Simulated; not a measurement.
Records of electronic-structure calculations.

```
SnPt (model cell, started as wurtzite): from the cell to its phonons
1.0
     4.55270    0.00000    0.00000
    -2.27635    3.94275    0.00000
     0.00000    0.00000    5.25614
Pt Sn
2 2
Direct
  0.33333 0.66667 0.93750
  0.66667 0.33333 0.43750
  0.33333 0.66667 0.43750
  0.66667 0.33333 0.93750
# method: DFT LDA, scalar-relativistic, plane waves, PAW
# program: unnamed code
# settings of one run: cutoff 420 eV, 10×10×8 k-mesh, 2×2×2 q-mesh, Methfessel-Paxton occupations, smearing width 0.15 eV
# cost: 5 runs, 22 min in all on 4 threads of Arm Neoverse N1, shared host (the runs of this entry)
# notes: The structure was built from a prototype and need not be the compound’s stable phase. The program’s warnings: eigensolver not converged, phonon interpolation lacks quadrupole term and vibrations at or below zero. The relaxed cell left the space group of the starting entry, even within 0.1 Å, so it may not be the phase that the entry, or a measurement on it, describes. With no gap, or one that is small against the smearing, the frequencies hang on the k mesh and the smearing, most of all near Kohn anomalies. Spin-orbit coupling is left out, which can matter for the heavy elements here. A phonon run warned that its eigensolver left some bands unconverged in a pass. [rest of the remark cut]
# space group after relaxation (within 0.01 Å): P6_3/mmc
# volume per atom: 23.6 Å³
# electronic character: no gap on this mesh
# highest optical mode at the zone centre (no LO-TO term): 202 cm⁻¹
# lowest optical zone-centre mode: -73.6 cm⁻¹
# lowest mode on the q mesh (acoustic modes at Γ apart): -73.6 cm⁻¹
# highest frequency on the path or at a solved wavevector: 202 cm⁻¹
# imaginary modes on the 2×2×2 q mesh: yes
```

[Logs are printed without paths, hosts, clocks, repeated set-up lines and the standing remarks that a program may print on its own settings, such as how far it seeks lower states.]

[Hosts, paths, dates, database ids (printed as entryN), source tags and the programs' standing remarks are cut or masked in the printed files.]
